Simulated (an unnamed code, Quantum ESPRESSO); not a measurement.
Entries from a set of simulations; values are calculated unless marked as measured.

### Complex bands of CaS, rock salt type, lattice constant set to 5.653 Å

Symmetry: Fm-3m, No. 225, cubic system. The conventional cell has a = 5.653 Å, b = 5.653 Å, c = 5.653 Å, α = 90.00°, β = 90.00°, γ = 90.00°. Ca has 6 S at 2.83 Å nearest. Nearest to S lie 6 Ca at 2.83 Å. Farther neighbours and most contacts between anions are not listed.

```yaml
method: plane-wave DFT, PBEsol, GBRV ultrasoft pseudopotentials (and 2 further levels or steps)
program: Quantum ESPRESSO 7.5 and the unnamed code
settings_of_one_run: cutoff 40 Ry, fixed occupations, nbnd 20, SCF threshold 1.00e-9 Ry, gbrv-pbesol-1.5 potentials, 6×6×6 k-mesh
notes: A semilocal gap is too small, often by a third to a half and by more in narrow-gap crystals, so real barriers decay faster.
gap_on_the_scf_mesh: 2.19 eV
smallest_kappa_at_mid_gap_among_the_four_k_points_at_the_zone_centre: 0.202 Å⁻¹
peak_of_the_smallest_kappa_in_the_stop_band_at_the_zone_centre: 0.222 Å⁻¹
peak_of_the_smallest_kappa_in_the_stop_band_at_1_over_2_0: 0.556 Å⁻¹
peak_of_the_smallest_kappa_in_the_stop_band_at_1_over_2_1_over_2: 0.273 Å⁻¹
peak_of_the_smallest_kappa_in_the_stop_band_at_1_over_4_0: 0.389 Å⁻¹
energy_of_the_peak_at_the_zone_centre_over_the_highest_filled_level: 1.84 eV
peak_at_the_zone_centre_by_dft: 0.222 Å⁻¹
```

With a gap of 2.19 eV on the mesh, the smallest κ at mid-gap among the four k points, at the zone centre is 0.202 Å⁻¹ (PBEsol, GBRV ultrasoft). For a barrier with the Fermi level at mid-gap the slowest state found, at the zone centre, loses a factor of ten in probability every 5.7 Å or so.

Measured cost of this study's runs, whether or not they are used above (PBEsol, CaS, 4 atoms), on shared hosts:

| program | run | k-mesh | cutoff | hardware | wall time |
| --- | --- | --- | --- | --- | --- |
| unnamed code | SCF and transmission | 6×6×6 | 420 eV | 2 threads of Arm Neoverse V1 | 38 s |

Each time is that of one step. Some steps read the files of earlier runs, which need not all be listed here.

[Logs are printed without paths, hosts, clocks, repeated set-up lines and the standing remarks that a program may print on its own settings, such as how far it seeks lower states.]

[Hosts, paths, dates, database ids (printed as entryN), source tags and the programs' standing remarks are cut or masked in the printed files.]

[Maps of the electrostatic potential energy from the unnamed code leave out the sawtooth potential of an applied field or a dipole correction, so their vacuum need not be flat; planar profiles and work functions include it.]
